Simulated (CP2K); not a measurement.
# Near-edge X-ray absorption of 2-mercaptoimidazole by TDDFT, part 2 of 2

Where do the core excitations of 2-mercaptoimidazole lie (C K edge), and which settings decide that?

CP2K 2026.2; core excitations of 2-mercaptoimidazole by linear-response TDDFT with core-valence separation.

So far. Step 2 (Geometry): The optimisation converged. Bond lengths (Å): S1–C2 1.758, C2–N3 1.325, C2–N6 1.374, N3–C4 1.386, C4–C5 1.374, C5–N6 1.389, S–H 1.350, C–H 1.083 to 1.085, N–H 1.014.

**4. GW2X correction, C K edge**

Level of this step: core excitations by linear-response TDDFT with core-valence separation, all-electron GAPW, PBEh(45%), GW2X correction of the core level (CP2K).

Changed: GW2X switched on. The orbitals of the earlier run with this functional and basis are copied in, so most of the SCF is skipped.

Contents of run.inp:

```
&GLOBAL
  PROJECT mol
  RUN_TYPE ENERGY
  PRINT_LEVEL LOW
  PREFERRED_DIAG_LIBRARY SCALAPACK
&END GLOBAL
&FORCE_EVAL
  &DFT
    BASIS_SET_FILE_NAME EMSL_BASIS_SETS
    POTENTIAL_FILE_NAME POTENTIAL
    AUTO_BASIS RI_XAS MEDIUM
    CHARGE 0
    &MGRID
      CUTOFF 300
      REL_CUTOFF 50
      NGRIDS 5
    &END MGRID
    &QS
      METHOD GAPW
    &END QS
    &POISSON
      PERIODIC NONE
      PSOLVER WAVELET
    &END POISSON
    &SCF
      SCF_GUESS RESTART
      EPS_SCF 1.0E-07
      MAX_SCF 60
    &END SCF
    &XC
      &XC_FUNCTIONAL
        &HYB_GGA_XC_PBEH
          _BETA 0.45
        &END HYB_GGA_XC_PBEH
      &END XC_FUNCTIONAL
      &HF
        FRACTION 0.45
        &MEMORY
          MAX_MEMORY 4800
        &END MEMORY
      &END HF
    &END XC
    &XAS_TDP
      &DONOR_STATES
        DEFINE_EXCITED BY_INDEX
        ATOM_LIST 2 4 5
        STATE_TYPES 1s 1s 1s
        N_SEARCH 10
        LOCALIZE
      &END DONOR_STATES
      TAMM_DANCOFF T
      N_EXCITED 30
      GRID C 150 200
      &KERNEL
        RI_REGION 3
        &XC_FUNCTIONAL
          &HYB_GGA_XC_PBEH
            _BETA 0.45
          &END HYB_GGA_XC_PBEH
        &END XC_FUNCTIONAL
        &EXACT_EXCHANGE
          FRACTION 0.45
        &END EXACT_EXCHANGE
      &END KERNEL
      &GW2X
      &END GW2X
    &END XAS_TDP
    &LOCALIZE
    &END LOCALIZE
  &END DFT
  &SUBSYS
    &CELL
      ABC 14 14 14
      PERIODIC NONE
    &END CELL
    &TOPOLOGY
      &CENTER_COORDINATES
      &END CENTER_COORDINATES
    &END TOPOLOGY
    &COORD
      S     2.554871    0.062244   -0.391905
      C     0.832099    0.071672   -0.041348
      N     0.244176    0.630614    1.006366
      C    -1.107565    0.373907    0.838344
      C    -1.334971   -0.341654   -0.312782
      N    -0.078859   -0.532951   -0.874057
      H     2.837188    0.759316    0.729558
      H    -1.835164    0.724780    1.562413
      H    -2.234893   -0.721008   -0.780451
      H     0.123118   -1.026920   -1.736138
    &END COORD
    &KIND S
      BASIS_SET aug-cc-pVDZ
      POTENTIAL ALL
    &END KIND
    &KIND C
      BASIS_SET aug-cc-pVDZ
      POTENTIAL ALL
    &END KIND
    &KIND N
      BASIS_SET aug-cc-pVDZ
      POTENTIAL ALL
    &END KIND
    &KIND H
      BASIS_SET aug-cc-pVDZ
      POTENTIAL ALL
    &END KIND
  &END SUBSYS
&END FORCE_EVAL
```

Command:

```console
$ OMP_NUM_THREADS=2 cp2k.psmp -i run.inp -o run.out
```

Numbers of over 12 decimals in the logs are rounded to 6 here.

Output:

```text
 [... SCF ...]
 Total energy:                                              -624.089074
 [...]
  # Start of calculations for donor state of type 1s for atom   4 of kind C
    The following localized MO(s) have been associated with the donor state(s)
    based on the overlap with the components of a minimal STO basis:
                                             Spin   MO index     overlap(sum)
                                                1          6          0.98962
    The next best overlap for spin 1 is 0.00000 for MO with index    1
    Mulliken population analysis retricted to the associated MO(s) yields:
                                                  Spin  MO index     charge
                                                     1         6      0.989
    - GW2X correction for donor MO with spin  1 and MO index    6:
                             iteration                convergence (eV)
                                     1                       11.354614
                                     2                        2.019803
                                     3                        0.025690
                                     4                        0.000004
      Final GW2X shift for this donor MO (eV):   5.698515
    Calculations done:
    First singlet XAS excitation energy (eV):                288.277376
    Ionization potentials for XPS (GW2X):                    292.173683
  # Start of calculations for donor state of type 1s for atom   5 of kind C
    The following localized MO(s) have been associated with the donor state(s)
    based on the overlap with the components of a minimal STO basis:
                                             Spin   MO index     overlap(sum)
                                                1          5          0.99032
    The next best overlap for spin 1 is 0.00000 for MO with index    1
    Mulliken population analysis retricted to the associated MO(s) yields:
                                                  Spin  MO index     charge
                                                     1         5      0.990
    - GW2X correction for donor MO with spin  1 and MO index    5:
                             iteration                convergence (eV)
[...]
Final GW2X shift for this donor MO (eV):   5.650630
    Calculations done:
    First singlet XAS excitation energy (eV):                288.400005
    Ionization potentials for XPS (GW2X):                    292.543238
  # Computing the RI 3-center Exchange integrals for batch    2(/   2) of 1 atoms of kind: C
  # Start of calculations for donor state of type 1s for atom   2 of kind C
    The following localized MO(s) have been associated with the donor state(s)
    based on the overlap with the components of a minimal STO basis:
                                             Spin   MO index     overlap(sum)
                                                1          4          0.99738
    The next best overlap for spin 1 is 0.00000 for MO with index    1
    Mulliken population analysis retricted to the associated MO(s) yields:
                                                  Spin  MO index     charge
                                                     1         4      0.998
    - GW2X correction for donor MO with spin  1 and MO index    4:
                             iteration                convergence (eV)
[...]
3                        0.035213
                                     4                        0.000007
      Final GW2X shift for this donor MO (eV):   4.984914
    Calculations done:
    First singlet XAS excitation energy (eV):                288.721828
    Ionization potentials for XPS (GW2X):                    293.534192
  !===========================================================================!
  !     End of TDDFPT driven X-rays absorption spectroscopy calculations      !
  !===========================================================================!
 ENERGY| Total FORCE_EVAL ( QS ) energy [hartree]           -622.363445
```

Run time: 37 s. Hardware: 2 threads of Arm Neoverse V1, shared host; peak memory 2.2 GiB; 63 s of CPU time.

The closing ENERGY line (-622.363 Ha) differs from the SCF total energy (-624.089 Ha); it is printed after the GW2X step and isn't used here.

Against PBEh(45%) in aug-cc-pVDZ, the leading lines move by +4.98 eV (C2, to 288.72), +5.70 eV (C4, to 288.28) and +5.65 eV (C5, to 288.40).

| atom | GW2X shift (eV) | core ionisation energy (eV) | leading line (eV) | term value (eV) |
| --- | --- | --- | --- | --- |
| C2 | 4.98 | 293.53 | 288.72 | 4.81 |
| C4 | 5.70 | 292.17 | 288.28 | 3.89 |
| C5 | 5.65 | 292.54 | 288.40 | 4.14 |

**5. Another basis, C K edge**

Changed: basis from aug-cc-pVDZ to pc-2.

Contents of run.inp:

```
&GLOBAL
  PROJECT mol
  RUN_TYPE ENERGY
  PRINT_LEVEL LOW
  PREFERRED_DIAG_LIBRARY SCALAPACK
&END GLOBAL
&FORCE_EVAL
  &DFT
    BASIS_SET_FILE_NAME EMSL_BASIS_SETS
    POTENTIAL_FILE_NAME POTENTIAL
    AUTO_BASIS RI_XAS MEDIUM
    CHARGE 0
    &MGRID
      CUTOFF 300
      REL_CUTOFF 50
      NGRIDS 5
    &END MGRID
    &QS
      METHOD GAPW
    &END QS
    &POISSON
      PERIODIC NONE
      PSOLVER WAVELET
    &END POISSON
    &SCF
      SCF_GUESS ATOMIC
      EPS_SCF 1.0E-07
      MAX_SCF 60
    &END SCF
    &XC
      &XC_FUNCTIONAL
        &HYB_GGA_XC_PBEH
          _BETA 0.45
        &END HYB_GGA_XC_PBEH
      &END XC_FUNCTIONAL
      &HF
        FRACTION 0.45
        &MEMORY
          MAX_MEMORY 4800
        &END MEMORY
      &END HF
    &END XC
    &XAS_TDP
      &DONOR_STATES
        DEFINE_EXCITED BY_INDEX
        ATOM_LIST 2 4 5
        STATE_TYPES 1s 1s 1s
        N_SEARCH 10
        LOCALIZE
      &END DONOR_STATES
      TAMM_DANCOFF T
      N_EXCITED 30
      GRID C 150 200
      &KERNEL
        RI_REGION 3
        &XC_FUNCTIONAL
          &HYB_GGA_XC_PBEH
            _BETA 0.45
          &END HYB_GGA_XC_PBEH
        &END XC_FUNCTIONAL
        &EXACT_EXCHANGE
          FRACTION 0.45
        &END EXACT_EXCHANGE
      &END KERNEL
    &END XAS_TDP
    &LOCALIZE
    &END LOCALIZE
  &END DFT
  &SUBSYS
    &CELL
      ABC 14 14 14
      PERIODIC NONE
    &END CELL
    &TOPOLOGY
      &CENTER_COORDINATES
      &END CENTER_COORDINATES
    &END TOPOLOGY
    &COORD
      S     2.554871    0.062244   -0.391905
      C     0.832099    0.071672   -0.041348
      N     0.244176    0.630614    1.006366
      C    -1.107565    0.373907    0.838344
      C    -1.334971   -0.341654   -0.312782
      N    -0.078859   -0.532951   -0.874057
      H     2.837188    0.759316    0.729558
      H    -1.835164    0.724780    1.562413
      H    -2.234893   -0.721008   -0.780451
      H     0.123118   -1.026920   -1.736138
    &END COORD
    &KIND S
      BASIS_SET pc-2
      POTENTIAL ALL
    &END KIND
    &KIND C
      BASIS_SET pc-2
      POTENTIAL ALL
    &END KIND
    &KIND N
      BASIS_SET pc-2
      POTENTIAL ALL
    &END KIND
    &KIND H
      BASIS_SET pc-2
      POTENTIAL ALL
    &END KIND
  &END SUBSYS
&END FORCE_EVAL
```

Output:

```text
 [... SCF ...]
 Total energy:                                              -624.154013
 [...]
  # Start of calculations for donor state of type 1s for atom   4 of kind C
    The following localized MO(s) have been associated with the donor state(s)
    based on the overlap with the components of a minimal STO basis:
                                             Spin   MO index     overlap(sum)
                                                1          6          0.99865
[...]
Mulliken population analysis retricted to the associated MO(s) yields:
                                                  Spin  MO index     charge
                                                     1         4      0.999
    Calculations done:
    First singlet XAS excitation energy (eV):                283.510100
  !===========================================================================!
  !     End of TDDFPT driven X-rays absorption spectroscopy calculations      !
  !===========================================================================!
 ENERGY| Total FORCE_EVAL ( QS ) energy [hartree]           -624.154013
```

Run time: 2.1 min. Hardware: 2 threads; peak memory 3.1 GiB.

Against PBEh(45%) in aug-cc-pVDZ, the leading lines move by -0.23 eV (C2, to 283.51), -0.28 eV (C4, to 282.30) and -0.28 eV (C5, to 282.47); the strength of C2's goes from 0.0615 to 0.0645. The next line of C2 over the strength cut lies 1.58 eV higher, against 1.63.

| atom | energy (eV) | states | strength, one atom |
| --- | --- | --- | --- |
| C2 (bonded to 2 N and S) | 283.51 | 1 | 0.0645 |
|  | 285.09 | 1 | 0.0303 |
|  | 286.68 | 1 | 0.0068 |
|  | 288.59 | 1 | 0.0045 |
| C4 (bonded to C, N and H) | 282.30 | 1 | 0.0567 |
|  | 284.51 | 1 | 0.0020 |
|  | 284.75 | 1 | 0.0066 |
|  | 285.29 | 1 | 0.0102 |
| C5 (bonded to C, N and H) | 282.47 | 1 | 0.0538 |
|  | 284.62 | 1 | 0.0149 |
|  | 285.44 | 1 | 0.0077 |
|  | 286.04 | 1 | 0.0034 |

**6. Scalar relativity, C K edge**

Changed: relativity from none to ZORA.

Contents of run.inp:

```
&GLOBAL
  PROJECT mol
  RUN_TYPE ENERGY
  PRINT_LEVEL LOW
  PREFERRED_DIAG_LIBRARY SCALAPACK
&END GLOBAL
&FORCE_EVAL
  &DFT
    BASIS_SET_FILE_NAME EMSL_BASIS_SETS
    POTENTIAL_FILE_NAME POTENTIAL
    AUTO_BASIS RI_XAS MEDIUM
    CHARGE 0
    &MGRID
      CUTOFF 300
      REL_CUTOFF 50
      NGRIDS 5
    &END MGRID
    &QS
      METHOD GAPW
    &END QS
    &POISSON
      PERIODIC NONE
      PSOLVER WAVELET
    &END POISSON
    &SCF
      SCF_GUESS ATOMIC
      EPS_SCF 1.0E-07
      MAX_SCF 60
    &END SCF
    &RELATIVISTIC
      METHOD ZORA
      ZORA_TYPE MP
      TRANSFORMATION ATOM
    &END RELATIVISTIC
    &XC
      &XC_FUNCTIONAL
        &HYB_GGA_XC_PBEH
          _BETA 0.45
        &END HYB_GGA_XC_PBEH
      &END XC_FUNCTIONAL
      &HF
        FRACTION 0.45
        &MEMORY
          MAX_MEMORY 4800
        &END MEMORY
      &END HF
    &END XC
    &XAS_TDP
      &DONOR_STATES
        DEFINE_EXCITED BY_INDEX
        ATOM_LIST 2 4 5
        STATE_TYPES 1s 1s 1s
        N_SEARCH 10
        LOCALIZE
      &END DONOR_STATES
      TAMM_DANCOFF T
      N_EXCITED 30
      GRID C 150 200
      &KERNEL
        RI_REGION 3
        &XC_FUNCTIONAL
          &HYB_GGA_XC_PBEH
            _BETA 0.45
          &END HYB_GGA_XC_PBEH
        &END XC_FUNCTIONAL
        &EXACT_EXCHANGE
          FRACTION 0.45
        &END EXACT_EXCHANGE
      &END KERNEL
    &END XAS_TDP
    &LOCALIZE
    &END LOCALIZE
  &END DFT
  &SUBSYS
    &CELL
      ABC 14 14 14
      PERIODIC NONE
    &END CELL
    &TOPOLOGY
      &CENTER_COORDINATES
      &END CENTER_COORDINATES
    &END TOPOLOGY
    &COORD
      S     2.554871    0.062244   -0.391905
      C     0.832099    0.071672   -0.041348
      N     0.244176    0.630614    1.006366
      C    -1.107565    0.373907    0.838344
      C    -1.334971   -0.341654   -0.312782
      N    -0.078859   -0.532951   -0.874057
      H     2.837188    0.759316    0.729558
      H    -1.835164    0.724780    1.562413
      H    -2.234893   -0.721008   -0.780451
      H     0.123118   -1.026920   -1.736138
    &END COORD
    &KIND S
      BASIS_SET aug-cc-pVDZ
      POTENTIAL ALL
    &END KIND
    &KIND C
      BASIS_SET aug-cc-pVDZ
      POTENTIAL ALL
    &END KIND
    &KIND N
      BASIS_SET aug-cc-pVDZ
      POTENTIAL ALL
    &END KIND
    &KIND H
      BASIS_SET aug-cc-pVDZ
      POTENTIAL ALL
    &END KIND
  &END SUBSYS
&END FORCE_EVAL
```

Output:

```text
 [... SCF ...]
 Total energy:                                              -625.764126
 [...]
  # Start of calculations for donor state of type 1s for atom   4 of kind C
    The following localized MO(s) have been associated with the donor state(s)
    based on the overlap with the components of a minimal STO basis:
                                             Spin   MO index     overlap(sum)
                                                1          6          0.98112
[...]
Mulliken population analysis retricted to the associated MO(s) yields:
                                                  Spin  MO index     charge
                                                     1         4      0.995
    Calculations done:
    First singlet XAS excitation energy (eV):                284.034286
  !===========================================================================!
  !     End of TDDFPT driven X-rays absorption spectroscopy calculations      !
  !===========================================================================!
 ENERGY| Total FORCE_EVAL ( QS ) energy [hartree]           -625.764126
```

Run time: 92 s. Hardware: 2 threads; peak memory 2.1 GiB; 2.6 min of CPU time.

Against PBEh(45%) in aug-cc-pVDZ, the leading lines move by +0.29 eV (C2, to 284.03), +0.29 eV (C4, to 282.87) and +0.29 eV (C5, to 283.04).

**7. The C K edge level by level**

| level | exact exchange (%) | C2 (eV) | C4 (eV) | C5 (eV) |
| --- | --- | --- | --- | --- |
| PBEh(45%) | 45 | 283.74 | 282.58 | 282.75 |
| PBEh(45%) + GW2X | 45 | 288.72 | 288.28 | 288.40 |

Leading lines.

**8. What came out**

```yaml
c_1s_ionisation_energy_pbeh_45_gw2x: C2 293.53, C4 292.17 and C5 292.54 eV
c_k_edge_leading_lines_pbeh_45_gw2x: C2 288.72 eV, C4 288.28 eV and C5 288.40 eV
```

What this shows: ZORA raises the C K line by 0.29 eV in this basis. At PBEh(45%) + GW2X the leading lines run from C4 (bonded to C, N and H) to C2 (bonded to 2 N and S) over 0.44 eV. Not shown: BHandHLYP at the C K edge, which gave a spurious low root or one that runs against the share of exact exchange. Lines are vertical, at one geometry, with no vibrational structure. GW2X ionisation energies and lines can be off by 1 to 2 eV either way, and a good line position may hide errors that cancel. These values hold no scalar relativity, about 0.1 eV for C 1s. Rydberg lines, and the discretised continuum above threshold, depend on the basis and the box.

[Banner, clock and machine lines of the logs are left out without a mark of their own.]

[Logs are printed without paths, hosts, clocks, repeated set-up lines and the standing remarks that a program may print on its own settings, such as how far it seeks lower states.]

[Hosts, paths, dates, database ids (printed as entryN), source tags and the programs' standing remarks are cut or masked in the printed files.]
